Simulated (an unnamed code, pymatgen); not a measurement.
# An unknown phase: cell and symmetry from its lines

Radiation: neutrons of λ = 1.1545 Å. One phase. Its formula is ZrC2. Its calculated density is 6.50 g/cm³.

Calculated pattern (pymatgen): kinematic powder neutron diffraction, constant wavelength, bound coherent scattering lengths of natural elements, Lorentz factor 1/(sin² θ cos θ), nuclear scattering alone, isotropic B of 0.97 Å² (Zr) and 1.4 Å² (C). Listed are lines of intensity 1 or more between 1° and 130°.

| 2θ (°) | I |
| --- | --- |
| 20.220 | 8.0 |
| 31.525 | 100.0 |
| 41.106 | 20.4 |
| 42.089 | 57.9 |
| 47.119 | 6.9 |
| 53.522 | 31.3 |
| 60.291 | 50.8 |
| 68.936 | 17.4 |
| 70.329 | 33.3 |
| 76.920 | 14.2 |
| 79.195 | 1.5 |
| 80.521 | 1.4 |
| 84.174 | 11.0 |
| 89.199 | 3.4 |
| 91.157 | 19.2 |
| 91.810 | 9.5 |
| 98.997 | 15.7 |
| 100.322 | 15.3 |
| 104.117 | 14.6 |
| 106.146 | 14.1 |
| 115.917 | 6.0 |
| 128.800 | 5.6 |

Q: What are the crystal system, the lattice parameters and the possible space groups?

A cell with hexagonal axes accounts for every line: 1/d² = 4(h² + hk + k²)/(3a²) + l²/c². Least squares over the listed lines gives 4/(3a²) = 0.128993 and 1/c² = 0.092471 Å⁻².

| 2θ (°) | 1/d² obs | hkl | 1/d² calc |
| --- | --- | --- | --- |
| 20.220 | 0.09247 | 001 | 0.09247 |
| 31.525 | 0.22146 | 101 | 0.22146 |
| 41.106 | 0.36989 | 002 | 0.36988 |
| 42.089 | 0.38698 | 110 | 0.38698 |
| 47.119 | 0.47945 | 111 | 0.47945 |
| 53.522 | 0.60844 | 201 | 0.60844 |
| 60.291 | 0.75687 | 112 | 0.75686 |
| 68.936 | 0.96122 | 103 | 0.96123 |
| 70.329 | 0.99542 | 211 | 0.99542 |
| 76.920 | 1.16094 | 300 | 1.16094 |
| 79.195 | 1.21922 | 113 | 1.21921 |
| 80.521 | 1.25341 | 301 | 1.25341 |
| 84.174 | 1.34821 | 203 | 1.34821 |
| 89.199 | 1.47954 | 004 | 1.47953 |
| 91.157 | 1.53082 | 302 | 1.53082 |
| 91.810 | 1.54792 | 220 | 1.54791 |
| 98.997 | 1.73518 | 213 | 1.73518 |
| 100.322 | 1.76938 | 311 | 1.76938 |
| 104.117 | 1.86650 | 114 | 1.86651 |
| 106.146 | 1.91779 | 222 | 1.91780 |
| 115.917 | 2.15635 | 401 | 2.15636 |
| 128.800 | 2.44075 | 105 | 2.44076 |

Cell: a = 3.2150 Å, c = 3.2885 Å; volume 29.4 Å³.

In the true structure no condition holds for general hkl: the lattice is primitive. The space group sets no further condition on zones or rows. Absences alone leave P3, P-3, P312, P321, P3m1, P31m, P-31m, P-3m1, P6, P-6, P6/m, P622, P6mm, P-6m2, P-62m and P6/mmm; intensities must choose among them.

Z = ρV/(1.6605 M) = 6.50 × 29.4/(1.6605 × 115.25) = 1.00, so Z = 1.

Structure used (ZrC₂, P6/mmm (no. 191)):

```csv
site,atom,x,y,z
1a,Zr,0,0,0
2d,C,2/3,1/3,1/2
```

A made-up structure: cell and coordinates come from a PBE relaxation of a made-up starting structure.

Run times and hardware (ZrC2), all on 4 threads of Arm Neoverse V1, shared host:

| program | run | level | atoms | k-mesh | cutoff | wall time |
| --- | --- | --- | --- | --- | --- | --- |
| pymatgen | neutron powder pattern | – | – | – | – | 1.3 s |
| unnamed code | cell relaxation | PBE | 3 | 10×10×8 | 420 eV | 3.4 s |

[Logs are printed without paths, hosts, clocks, repeated set-up lines and the standing remarks that a program may print on its own settings, such as how far it seeks lower states.]

[A formula made up here can match a known compound.]
